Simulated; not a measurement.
Computed results, one entry a study.

```cif
data_al2ses
_symmetry_space_group_name_H-M 'P 1'
_symmetry_Int_Tables_number 1
_cell_length_a 3.6386
_cell_length_b 3.6386
_cell_length_c 38.8304
_cell_angle_alpha 90.000
_cell_angle_beta 90.000
_cell_angle_gamma 120.000
_cell_volume 445.21
loop_
_atom_site_label
_atom_site_type_symbol
_atom_site_fract_x
_atom_site_fract_y
_atom_site_fract_z
_atom_site_occupancy
Se1 Se 0.33333 0.66667 0.23178 1
Al2 Al 0.00000 0.00000 0.26316 1
Al3 Al 0.00000 0.00000 0.32932 1
S4 S 0.33333 0.66667 0.35577 1
Se5 Se 0.66667 0.33333 0.43798 1
Al6 Al 0.33333 0.66667 0.46929 1
Al7 Al 0.33333 0.66667 0.53542 1
S8 S 0.66667 0.33333 0.56185 1
Se9 Se 0.33333 0.66667 0.64420 1
Al10 Al 0.00000 0.00000 0.67551 1
Al11 Al 0.00000 0.00000 0.74168 1
S12 S 0.33333 0.66667 0.76822 1
_calc_subject '3-layer Al2SSe (AB) in a perpendicular field'
_calc_method 'plane-wave DFT, PBE-D3(BJ), built-in PAW (and 5 further levels or steps)'
_calc_program 'unnamed code'
_calc_settings_of_one_run 'cutoff 420 eV, 18×18×1 k-mesh, smearing width 0.02585 eV, 3 layers, stack 3-layer Al2SSe (AB), PAW set soft 2'
_calc_cost '13 runs, 20 min in all on 4 threads of Arm Neoverse V2, shared host (the runs of this entry)'
_calc_notes 'The program’s warnings: xc potential rough in thin density. Semilocal functionals give gaps that are too small, and excitons are not included. The field series itself is without spin-orbit coupling.'
_calc_gap_without_field '1.53 eV'
_calc_ionisation_energy_upper_face '5.75 eV'
_calc_electron_affinity_upper_face '4.22 eV'
_calc_step_between_the_vacuum_levels '0.189 eV'
_calc_equivalent_conductor_thickness_atoms_held '19.5 Å'
_calc_equivalent_conductor_thickness_atoms_relaxed '20.0 Å'
_calc_largest_split_over_2k_that_stays_linear_in_k_at_0_v_a '0.640 eV Å'
_calc_largest_split_over_2k_that_stays_linear_in_k_at_minus_0p2_v_a '0.819 eV Å'
```

[Logs are printed without paths, hosts, clocks, repeated set-up lines and the standing remarks that a program may print on its own settings, such as how far it seeks lower states.]

[Hosts, paths, dates, database ids (printed as entryN), source tags and the programs' standing remarks are cut or masked in the printed files.]

[Maps of the electrostatic potential energy from the program leave out the sawtooth potential of an applied field or a dipole correction, so their vacuum need not be flat; planar profiles and work functions include it.]
